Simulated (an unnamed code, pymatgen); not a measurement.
# Powder indexing, worked

Radiation: Cu Kα1 X-rays, λ = 1.54056 Å. One phase. Its formula is CaV2In2.

Calculated pattern (pymatgen): kinematic powder X-ray diffraction, neutral independent atoms without anomalous dispersion, Lorentz-polarisation factor of an unpolarised beam without monochromator, no thermal factor. Listed are lines of intensity 1 or more between 10° and 80°, the first 20.

| 2θ (°) | d (Å) | I |
| --- | --- | --- |
| 16.184 | 5.4721 | 22.6 |
| 21.707 | 4.0907 | 5.9 |
| 28.600 | 3.1186 | 5.3 |
| 31.807 | 2.8111 | 1.2 |
| 32.703 | 2.7361 | 12.9 |
| 33.033 | 2.7095 | 100.0 |
| 40.890 | 2.2052 | 35.2 |
| 43.989 | 2.0567 | 22.0 |
| 44.247 | 2.0454 | 7.7 |
| 46.266 | 1.9607 | 4.9 |
| 46.760 | 1.9411 | 1.4 |
| 49.959 | 1.8240 | 5.8 |
| 53.312 | 1.7169 | 12.4 |
| 58.579 | 1.5745 | 5.4 |
| 59.206 | 1.5593 | 11.1 |
| 61.815 | 1.4996 | 2.9 |
| 63.029 | 1.4736 | 2.2 |
| 63.430 | 1.4653 | 3.5 |
| 66.465 | 1.4055 | 9.4 |
| 67.050 | 1.3947 | 1.1 |

Q: What are the crystal system, the lattice parameters and the possible space groups?

The lines index on tetragonal axes, where 1/d² = (h² + k²)/a² + l²/c². Least squares over the listed lines gives 1/a² = 0.051410 and 1/c² = 0.008349 Å⁻².

```
2θ (°)  1/d² obs  hkl  1/d² calc
16.184   0.03339  002    0.03340
21.707   0.05976  101    0.05976
28.600   0.10282  110    0.10282
31.807   0.12655  103    0.12655
32.703   0.13358  004    0.13358
33.033   0.13622  112    0.13622
40.890   0.20565  200    0.20564
43.989   0.23640  114    0.23640
44.247   0.23904  202    0.23904
46.266   0.26013  105    0.26013
46.760   0.26540  211    0.26540
49.959   0.30056  006    0.30056
53.312   0.33922  204    0.33922
58.579   0.40338  116    0.40338
59.206   0.41128  220    0.41128
61.815   0.44468  222    0.44468
63.029   0.46050  107    0.46050
63.430   0.46577  215    0.46577
66.465   0.50620  206    0.50620
67.050   0.51411  310    0.51410
```

Cell: a = 4.4104 Å, c = 10.9443 Å; volume 212.9 Å³.

All indices obey h+k+l=2n, so the lattice is body-centred (I). The space group sets no further condition on zones or rows. Absences alone leave I4, I-4, I4/m, I422, I4mm, I-4m2, I-42m and I4/mmm; intensities must choose among them.

In the model, 2 formula units of CaV2In2 fill the cell, 21.3 Å³ a site, density 5.80 g/cm³.

Structure used (CaV2In2, I4/mmm (no. 139)):

| site | atom | x | y | z |
| --- | --- | --- | --- | --- |
| 4d | In | 1/2 | 0 | 1/4 |
| 4e | V | 1/2 | 1/2 | 0.0792 |
| 2a | Ca | 0 | 0 | 0 |

A made-up structure: cell and coordinates come from a PBEsol relaxation of a made-up starting structure.

Measured cost of the runs behind these results (CaV2In2), all on 4 threads of Intel Xeon Platinum 8488C (Sapphire Rapids), shared host:

| program | run | level | atoms | k-mesh | cutoff | wall time |
| --- | --- | --- | --- | --- | --- | --- |
| pymatgen | X-ray powder pattern | – | – | – | – | 1.4 s |
| unnamed code | cell relaxation | PBEsol, spin-polarised | 5 | 9×9×9 | 420 eV | 98 s |

[Logs are printed without paths, hosts, clocks, repeated set-up lines and the standing remarks that a program may print on its own settings, such as how far it seeks lower states.]

[A formula made up here can match a known compound.]
